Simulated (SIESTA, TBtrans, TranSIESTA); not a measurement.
## Green-function transport: 3 layers of CaO(001) between Ta(100) leads (relaxed at zero bias, lead layers held)

Aim: how much does the transmission of 3 layers of CaO(001) between Ta(100) leads (relaxed at zero bias, lead layers held) hang on the level of theory, and what does each level cost? The current runs along the third cell vector; the first and last atoms are layers of the leads.

Program: SIESTA 5.4.2, TranSIESTA 5.4.2 and TBtrans 5.4.2. Level of theory: PBE, numerical atomic orbitals (DZP), PseudoDojo norm-conserving files converted to PSML; other levels are named step by step, in the first sound run; inputs show where later runs differ. Results are calculated unless marked as measured.

## 1. The structure

The cell holds 19 atoms: 13 Ta, 3 O and 3 Ca. Cell: a = 3.320 Å, b = 3.320 Å, c = 29.200 Å, α = 90.0°, β = 90.0°, γ = 90.0°. Regions: left electrode layer, 4 atoms (4 Ta); scattering region, 11 atoms (5 Ta, 3 O and 3 Ca); right electrode layer, 4 atoms (4 Ta). The structure's axis is c.

## 2. Relaxing the channel

The cell was put together by a script, and a conductance hangs on how the channel binds, so the channel relaxes first, in a cell of fixed length. The input lists the atoms that are held; the electrode layers are among them, since they must match the electrode run.

File RELAX.fdf:

```
SystemLabel RELAX
NumberOfAtoms 19
NumberOfSpecies 3
%block ChemicalSpeciesLabel
  1 73 Ta
  2 8 O
  3 20 Ca
%endblock ChemicalSpeciesLabel
LatticeConstant 1.0 Ang
%block LatticeVectors
  3.320000 0.000000 0.000000
  0.000000 3.320000 0.000000
  0.000000 0.000000 29.200000
%endblock LatticeVectors
AtomicCoordinatesFormat Ang
%block AtomicCoordinatesAndAtomicSpecies
  0.000000 0.000000 0.830000 1
  1.660000 1.660000 2.490000 1
  0.000000 0.000000 4.150000 1
  1.660000 1.660000 5.810000 1
  0.000000 0.000000 7.470000 1
  1.660000 1.660000 9.130000 1
  1.660000 1.660000 11.330000 2
  0.000000 0.000000 11.330000 3
  0.000000 0.000000 13.770000 2
  1.660000 1.660000 13.770000 3
  1.660000 1.660000 16.210000 2
  0.000000 0.000000 16.210000 3
  1.660000 1.660000 18.410000 1
  0.000000 0.000000 20.070000 1
  1.660000 1.660000 21.730000 1
  0.000000 0.000000 23.390000 1
  1.660000 1.660000 25.050000 1
  0.000000 0.000000 26.710000 1
  1.660000 1.660000 28.370000 1
%endblock AtomicCoordinatesAndAtomicSpecies
XC.Functional GGA
XC.Authors PBE
PAO.BasisSize DZP
PAO.EnergyShift 0.01 Ry
PAO.SplitNorm 0.15
Mesh.Cutoff 250 Ry
ElectronicTemperature 800 K
Spin non-polarized
MaxSCFIterations 70
SCF.MustConverge true
SCF.DM.Tolerance 0.001
SCF.H.Tolerance 0.01 eV
SCF.Mixer.Method Pulay
SCF.Mixer.Weight 0.05
SCF.Mixer.History 10
WriteMullikenPop 1
%block kgrid.MonkhorstPack
  6 0 0 0.0
  0 6 0 0.0
  0 0 2 0.0
%endblock kgrid.MonkhorstPack
Diag.ParallelOverK true
MD.TypeOfRun Broyden
MD.Steps 16
MD.MaxForceTol 0.08 eV/Ang
MD.MaxDispl 0.15 Ang
Geometry.Must.Converge false
WriteForces true
WriteMDXmol true
%block Geometry.Constraints
  atom [1 -- 4]
  atom [16 -- 19]
%endblock Geometry.Constraints
```

The run is started by

```console
> OMP_NUM_THREADS=1 mpirun -n 4 siesta RELAX.fdf > relax.out
```

The program printed:

```text
[set-up: chosen lines alone; mixer, timer, moment and ruler lines and repeats of a warning are left out throughout]
                           *  WELCOME TO SIESTA  *
reinit: Reading from file RELAX.fdf
reinit: System Label: RELAX
Semicore shell(s) with  8 electrons included in the valence for Ta
Semicore shell(s) with  8 electrons included in the valence for Ca
%block PAO.Basis                 # Define Basis set
# WARNING: This information might be incomplete!
Ta                    5                    # Species label, number of l-shells
 n=5   0   1                         # n, l, Nzeta
   2.856
   1.000
 n=6   0   2                         # n, l, Nzeta
   6.776      5.012
   1.000      1.000
 n=5   1   1                         # n, l, Nzeta
   3.407
   1.000
 n=6   1   1                         # n, l, Nzeta
   6.776
   1.000
 n=5   2   2                         # n, l, Nzeta
   6.057      4.231
   1.000      1.000
O                     2                    # Species label, number of l-shells
 n=2   0   2                         # n, l, Nzeta
   3.532      2.299
   1.000      1.000
 n=2   1   2 P   1                   # n, l, Nzeta, Polarization, NzetaPol
   4.300      2.782
   1.000      1.000
Ca                    4                    # Species label, number of l-shells
 n=3   0   1                         # n, l, Nzeta
   3.189
   1.000
 n=4   0   2                         # n, l, Nzeta
   8.412      6.393
   1.000      1.000
 n=3   1   1                         # n, l, Nzeta
   3.626
   1.000
 n=4   1   1                         # n, l, Nzeta
   8.412
   1.000
%endblock PAO.Basis
siesta: System type = bulk
initatomlists: Number of atoms, orbitals, and projectors:     19   313   509
redata: Spin configuration                          = none
redata: Mesh Cutoff                                 =   250.0000 Ry
redata: Max. number of SCF Iter                     =       70
Total number of electrons:   217.000000
siesta: k-grid: Number of k-points = 46
  [ 1 -- 4 ]
  [ 16 -- 19 ]
                        Begin Broyden opt. move =      0
Attempting to read DM from file... Failed...
InitMesh: MESH = 32 x 32 x 288 = 294912
InitMesh: Mesh cutoff (required, used) =   250.000   256.759 Ry
[...]
iscf     Eharris(eV)        E_KS(eV)     FreeEng(eV)     dDmax    Ef(eV) dHmax(eV)
   scf:    1   -27411.268124   -27495.823702   -27496.063160  1.465633 -2.789911 28.712672
   scf:    2   -24193.936262   -26487.815657   -26488.073743  1.412912 -2.591101246.079537
   scf:    3   -27694.317507   -27506.859603   -27507.183869  1.171723 -2.828906 29.970261
   scf:    4   -27487.945649   -27500.113549   -27500.461902  0.132168 -3.076141 39.614236
   scf:    5   -27502.212856   -27523.929897   -27524.189325  0.300121 -3.265832 14.375247
   scf:    6   -27525.823700   -27525.259360   -27525.529678  0.038859 -3.256888 12.118207
   scf:    7   -27526.023561   -27525.846106   -27526.118424  0.012428 -3.256953 11.277922
   scf:    8   -27519.734020   -27527.498648   -27527.817787  0.128860 -3.374241 10.656960
   scf:    9   -27530.163064   -27530.111271   -27530.405260  0.072370 -3.354457  2.289951
   scf:   10   -27528.206817   -27529.536526   -27529.818181  0.047134 -3.338871  5.754676
   scf:   11   -27523.886546   -27528.987878   -27529.307942  0.086459 -3.353226  7.880523
   scf:   12   -27526.018292   -27529.767334   -27530.044291  0.113718 -3.381598  5.319815
[... 142 or more further cycles, with the geometry moves between them ...]
   scf:    6   -27538.755017   -27506.745180   -27506.973842  0.040302 -3.704461 35.725169
   scf:    7   -27539.458867   -27528.247906   -27528.487613  0.071558 -3.649012 13.029877
   scf:    8   -27532.024911   -27530.719014   -27530.963494  0.038603 -3.630267  5.990040
   scf:    9   -27531.327191   -27531.352822   -27531.602621  0.026037 -3.615069  0.536271
   scf:   10   -27530.280616   -27531.009790   -27531.255637  0.023974 -3.628374  4.273740
   scf:   11   -27531.220786   -27531.125518   -27531.372023  0.002979 -3.629204  3.832261
   scf:   12   -27531.382969   -27531.360709   -27531.610203  0.018834 -3.623089  0.592443
   scf:   13   -27531.343455   -27531.358693   -27531.608084  0.004047 -3.627021  0.514799
   scf:   14   -27531.368454   -27531.367049   -27531.616497  0.002807 -3.627056  0.100388
   scf:   15   -27531.365946   -27531.366929   -27531.616444  0.000882 -3.627603  0.107174
   scf:   16   -27531.366511   -27531.367087   -27531.616628  0.000760 -3.627743  0.087511
   scf:   17   -27531.367279   -27531.367249   -27531.616761  0.000329 -3.628109  0.004112
SCF Convergence by DM+H criterion
max |DM_out - DM_in|         :     0.0003294198
max |H_out - H_in|      (eV) :     0.0041117244
SCF cycle converged after 17 iterations
[...]
siesta: E_KS(eV) =           -27531.3672
[...]
Max    0.051244    constrained
[...]
outcoor: Relaxed atomic coordinates (Ang):
[...]
siesta: Final energy (eV):
siesta:  Band Struct. =   -6210.352082
siesta:       Kinetic =    8048.638963
siesta:       Hartree =    5187.812511
siesta:         Edftu =       0.000000
siesta:       Eso     =       0.000000
siesta:    Ext. field =       0.000000
siesta:         Exch. =   -5755.373578
siesta:         Corr. =    -423.247571
siesta:     Bulk bias =       0.000000
siesta:   Exch.-corr. =   -6178.621149
siesta:  Ion-electron =  -20075.434273
siesta:       Ion-ion =  -14513.763302
siesta:       Ekinion =       0.000000
siesta: D3 dispersion =       0.000000
siesta:         Total =  -27531.367249
siesta:         Fermi =      -3.628109
siesta: Atomic forces (eV/Ang):
siesta:      1   -0.000000    0.000000    0.040351
siesta:      2    0.000000    0.000000    0.076733
siesta:      3    0.000000   -0.000000   -0.268900
siesta:      4   -0.000000    0.000000   -0.007640
siesta:      5    0.000000    0.000000    0.051244
siesta:      6   -0.000001   -0.000000   -0.043753
siesta:      7    0.000000    0.000001   -0.030501
siesta:      8   -0.000000    0.000000    0.018067
siesta:      9    0.000000    0.000000   -0.010612
siesta:     10   -0.000000    0.000000   -0.004012
siesta:     11   -0.000001   -0.000000    0.015975
siesta:     12    0.000001   -0.000000    0.006689
siesta:     13    0.000000    0.000000    0.046244
siesta:     14   -0.000000   -0.000001    0.037150
siesta:     15    0.000000    0.000000   -0.014439
siesta:     16    0.000000   -0.000000    0.216305
siesta:     17   -0.000000    0.000000   -0.089086
siesta:     18    0.000000    0.000000   -0.034388
siesta:     19    0.000000   -0.000000   -0.003251
siesta: ----------------------------------------
siesta:    Tot   -0.000000    0.000001    0.002177
[...]
WARNING: BASIS_ENTHALPY and BASIS_HARRIS_ENTHALPY files are deprecated. They will be removed in future releases.
[...]
Mulliken Atomic Populations:
Atom #   charge [q] valence [e]  Species
     1    -0.002047   13.002047  Ta
     2     0.002220   12.997780  Ta
     3    -0.014521   13.014521  Ta
     4     0.030355   12.969645  Ta
     5    -0.098675   13.098675  Ta
     6     0.002007   12.997993  Ta
     7    -0.890647    6.890647  O
     8     0.926158    9.073842  Ca
     9    -1.017248    7.017248  O
    10     1.099617    8.900383  Ca
    11    -0.889826    6.889826  O
    12     0.927428    9.072572  Ca
    13     0.004673   12.995327  Ta
    14    -0.097531   13.097531  Ta
    15     0.030760   12.969240  Ta
    16    -0.014235   13.014235  Ta
    17     0.001088   12.998912  Ta
    18    -0.001658   13.001658  Ta
    19     0.002082   12.997918  Ta
--------------------
 Total    -0.000000
[...]
Job completed
Job completed
```

Run time: 6.1 min. Hardware: 4 MPI ranks of Arm Neoverse V2, shared host; peak memory 1.1 GiB.

The steps of the relaxation:

| step | energy less that of the first step (eV) |
| --- | --- |
| 1 | 0.0000 |
| 2 | -0.3572 |
| 3 | -0.6719 |
| 4 | -0.6976 |
| 5 | -0.7441 |
| 6 | -0.7570 |
| 7 | -0.7599 |
| 8 | -0.7631 |

The atoms that moved most (Å):

| atom | dx | dy | dz | length |
| --- | --- | --- | --- | --- |
| Ta6 | 0.000 | 0.000 | -0.234 | 0.234 |
| Ta13 | 0.000 | 0.000 | 0.218 | 0.218 |
| Ca8 | 0.000 | 0.000 | -0.135 | 0.135 |
| Ca12 | 0.000 | 0.000 | 0.120 | 0.120 |
| O7 | 0.000 | 0.000 | -0.074 | 0.074 |
| O11 | 0.000 | 0.000 | 0.071 | 0.071 |
| Ta14 | 0.000 | 0.000 | -0.042 | 0.042 |
| Ta5 | 0.000 | 0.000 | 0.025 | 0.025 |

The relaxed structure:

```xyz
19
Lattice="3.3200 0.0000 0.0000 0.0000 3.3200 0.0000 0.0000 0.0000 29.2000" Properties=species:S:1:pos:R:3 pbc="T T T"
Ta    0.0000    0.0000    0.8300
Ta    1.6600    1.6600    2.4900
Ta    0.0000    0.0000    4.1500
Ta    1.6600    1.6600    5.8100
Ta    0.0000    0.0000    7.4951
Ta    1.6600    1.6600    8.8964
O     1.6600    1.6600   11.2563
Ca    0.0000    0.0000   11.1946
O     0.0000    0.0000   13.7716
Ca    1.6600    1.6600   13.7651
O     1.6600    1.6600   16.2813
Ca    0.0000    0.0000   16.3300
Ta    1.6600    1.6600   18.6282
Ta    0.0000    0.0000   20.0276
Ta    1.6600    1.6600   21.7242
Ta    0.0000    0.0000   23.3900
Ta    1.6600    1.6600   25.0500
Ta    0.0000    0.0000   26.7100
Ta    1.6600    1.6600   28.3700
```

Numbers from this step:

```
free energy                            : -27531.6168 eV
Fermi energy                           : -3.628 eV
orbitals                               : 313
largest force component on a free atom : 0.05124 eV/Å
geometry steps                         : 9
```

The path lists 8 of the run's 9 geometries; the energy of the last one is missing from the table. From the first geometry to the last the energy changes by -0.767 eV.

## 3. The electrode

This step: PBE, numerical atomic orbitals (DZP), PseudoDojo norm-conserving files converted to PSML; periodic bulk run (SIESTA 5.4.2).

System of this step: principal layer of the lead. The structure is cubic, space group Im-3m (No. 229). Conventional cell: a = 3.320 Å, b = 3.320 Å, c = 3.320 Å, α = 90.00°, β = 90.00°, γ = 90.00°. Nearest to Ta lie 8 Ta at 2.88 Å.

The half-infinite leads enter through self-energies, which come from the Hamiltonian of one bulk principal layer. This run also gives the lead's Fermi level, to which the junction is matched.

File ELEC.fdf:

```
SystemLabel ELEC
NumberOfAtoms 4
NumberOfSpecies 3
%block ChemicalSpeciesLabel
  1 73 Ta
  2 8 O
  3 20 Ca
%endblock ChemicalSpeciesLabel
LatticeConstant 1.0 Ang
%block LatticeVectors
  3.320000 0.000000 0.000000
  0.000000 3.320000 0.000000
  0.000000 0.000000 6.640000
%endblock LatticeVectors
AtomicCoordinatesFormat Ang
%block AtomicCoordinatesAndAtomicSpecies
  0.000000 0.000000 0.830000 1
  1.660000 1.660000 2.490000 1
  0.000000 0.000000 4.150000 1
  1.660000 1.660000 5.810000 1
%endblock AtomicCoordinatesAndAtomicSpecies
XC.Functional GGA
XC.Authors PBE
PAO.BasisSize DZP
PAO.EnergyShift 0.01 Ry
PAO.SplitNorm 0.15
Mesh.Cutoff 300 Ry
ElectronicTemperature 300 K
Spin non-polarized
MaxSCFIterations 200
SCF.MustConverge true
SCF.DM.Tolerance 0.0001
SCF.H.Tolerance 0.001 eV
SCF.Mixer.Method Pulay
SCF.Mixer.Weight 0.05
SCF.Mixer.History 10
WriteMullikenPop 1
%block kgrid.MonkhorstPack
  8 0 0 0.0
  0 8 0 0.0
  0 0 14 0.0
%endblock kgrid.MonkhorstPack
Diag.ParallelOverK true
TS.HS.Save true
TS.DE.Save true
```

The run is started by

```console
> OMP_NUM_THREADS=1 mpirun -n 4 siesta ELEC.fdf > dzp.lead.out
```

The program printed:

```text
[set-up: chosen lines alone; mixer, timer, moment and ruler lines and repeats of a warning are left out throughout]
                           *  WELCOME TO SIESTA  *
reinit: Reading from file ELEC.fdf
reinit: System Label: ELEC
Semicore shell(s) with  8 electrons included in the valence for Ta
Semicore shell(s) with  8 electrons included in the valence for Ca
%block PAO.Basis                 # Define Basis set
# WARNING: This information might be incomplete!
Ta                    5                    # Species label, number of l-shells
 n=5   0   1                         # n, l, Nzeta
   2.856
   1.000
 n=6   0   2                         # n, l, Nzeta
   6.776      5.012
   1.000      1.000
 n=5   1   1                         # n, l, Nzeta
   3.407
   1.000
 n=6   1   1                         # n, l, Nzeta
   6.776
   1.000
 n=5   2   2                         # n, l, Nzeta
   6.057      4.231
   1.000      1.000
O                     2                    # Species label, number of l-shells
 n=2   0   2                         # n, l, Nzeta
   3.532      2.299
   1.000      1.000
 n=2   1   2 P   1                   # n, l, Nzeta, Polarization, NzetaPol
   4.300      2.782
   1.000      1.000
Ca                    4                    # Species label, number of l-shells
 n=3   0   1                         # n, l, Nzeta
   3.189
   1.000
 n=4   0   2                         # n, l, Nzeta
   8.412      6.393
   1.000      1.000
 n=3   1   1                         # n, l, Nzeta
   3.626
   1.000
 n=4   1   1                         # n, l, Nzeta
   8.412
   1.000
%endblock PAO.Basis
siesta: System type = bulk
initatomlists: Number of atoms, orbitals, and projectors:      4    76   128
redata: Spin configuration                          = none
redata: Mesh Cutoff                                 =   300.0000 Ry
redata: Max. number of SCF Iter                     =      200
Total number of electrons:    52.000000
siesta: k-grid: Number of k-points = 488
Attempting to read DM from file... Failed...
InitMesh: MESH = 36 x 36 x 72 = 93312
InitMesh: Mesh cutoff (required, used) =   300.000   324.961 Ry
[...]
iscf     Eharris(eV)        E_KS(eV)     FreeEng(eV)     dDmax    Ef(eV) dHmax(eV)
   scf:    1    -7079.882229    -7080.986430    -7080.995951  0.721360 -2.813639  5.249567
   scf:    2    -7081.614792    -7081.302763    -7081.312344  0.018899 -2.862036  4.854755
   scf:    3    -7084.345432    -7083.163192    -7083.175221  0.196154 -3.539033  0.037239
   scf:    4    -7083.164395    -7083.163971    -7083.176014  0.003818 -3.524208  0.073413
   scf:    5    -7083.165109    -7083.164562    -7083.176631  0.010390 -3.538685  0.011110
   scf:    6    -7083.164573    -7083.164568    -7083.176637  0.000229 -3.539358  0.008370
   scf:    7    -7083.164569    -7083.164569    -7083.176640  0.001043 -3.542762  0.001549
mix: Pulay -- inversion failed, > SVD [rank/size] 3 / 6
   scf:    8    -7083.164570    -7083.164570    -7083.176641  0.000106 -3.542356  0.000254
   scf:    9    -7083.164570    -7083.164570    -7083.176641  0.000009 -3.542322  0.000135
SCF Convergence by DM+H criterion
max |DM_out - DM_in|         :     0.0000092798
max |H_out - H_in|      (eV) :     0.0001352086
SCF cycle converged after 9 iterations
[...]
siesta: E_KS(eV) =            -7083.1646
[...]
Max    0.000000    constrained
[...]
siesta: Final energy (eV):
siesta:  Band Struct. =   -1572.855929
siesta:       Kinetic =    1859.616721
siesta:       Hartree =     801.902644
siesta:         Edftu =       0.000000
siesta:       Eso     =       0.000000
siesta:    Ext. field =       0.000000
siesta:         Exch. =   -1497.572097
siesta:         Corr. =    -111.235603
siesta:     Bulk bias =       0.000000
siesta:   Exch.-corr. =   -1608.807700
siesta:  Ion-electron =   -3929.164748
siesta:       Ion-ion =   -4206.711487
siesta:       Ekinion =       0.000000
siesta: D3 dispersion =       0.000000
siesta:         Total =   -7083.164570
siesta:         Fermi =      -3.542322
[...]
WARNING: BASIS_ENTHALPY and BASIS_HARRIS_ENTHALPY files are deprecated. They will be removed in future releases.
[...]
Mulliken Atomic Populations:
Atom #   charge [q] valence [e]  Species
     1    -0.000000   13.000000  Ta
     2    -0.000000   13.000000  Ta
     3     0.000000   13.000000  Ta
     4     0.000000   13.000000  Ta
--------------------
 Total     0.000000
[...]
Job completed
Job completed
```

Elapsed: 12 s, on 4 MPI ranks; peak memory 0.76 GiB.

Numbers from this step:

```yaml
free_energy: -7083.1766 eV
fermi_energy: -3.542 eV
orbitals: 76
largest_coupling_past_the_next_principal_layer: 0 eV
```

SIESTA lists orbital radii in bohr. The longest on the lead's atoms, 6.78 bohr, is 3.59 Å, so two such orbitals overlap up to 7.17 Å; the nearest atoms of layers two apart are 8.63 Å apart. The projectors of the pseudopotentials let the Hamiltonian reach a little farther than the overlap.

A principal layer may touch only the next one. The stored Hamiltonian has no element past the next layer.

(Part 1 of 4 ends here.)

[Logs are printed without paths, hosts, clocks, repeated set-up lines and the standing remarks that a program may print on its own settings, such as how far it seeks lower states.]

[Hosts, paths, dates, database ids (printed as entryN), source tags and the programs' standing remarks are cut or masked in the printed files.]

[The hand estimate by Mott's formula is printed only where it lies within 25 % of the full integral.]
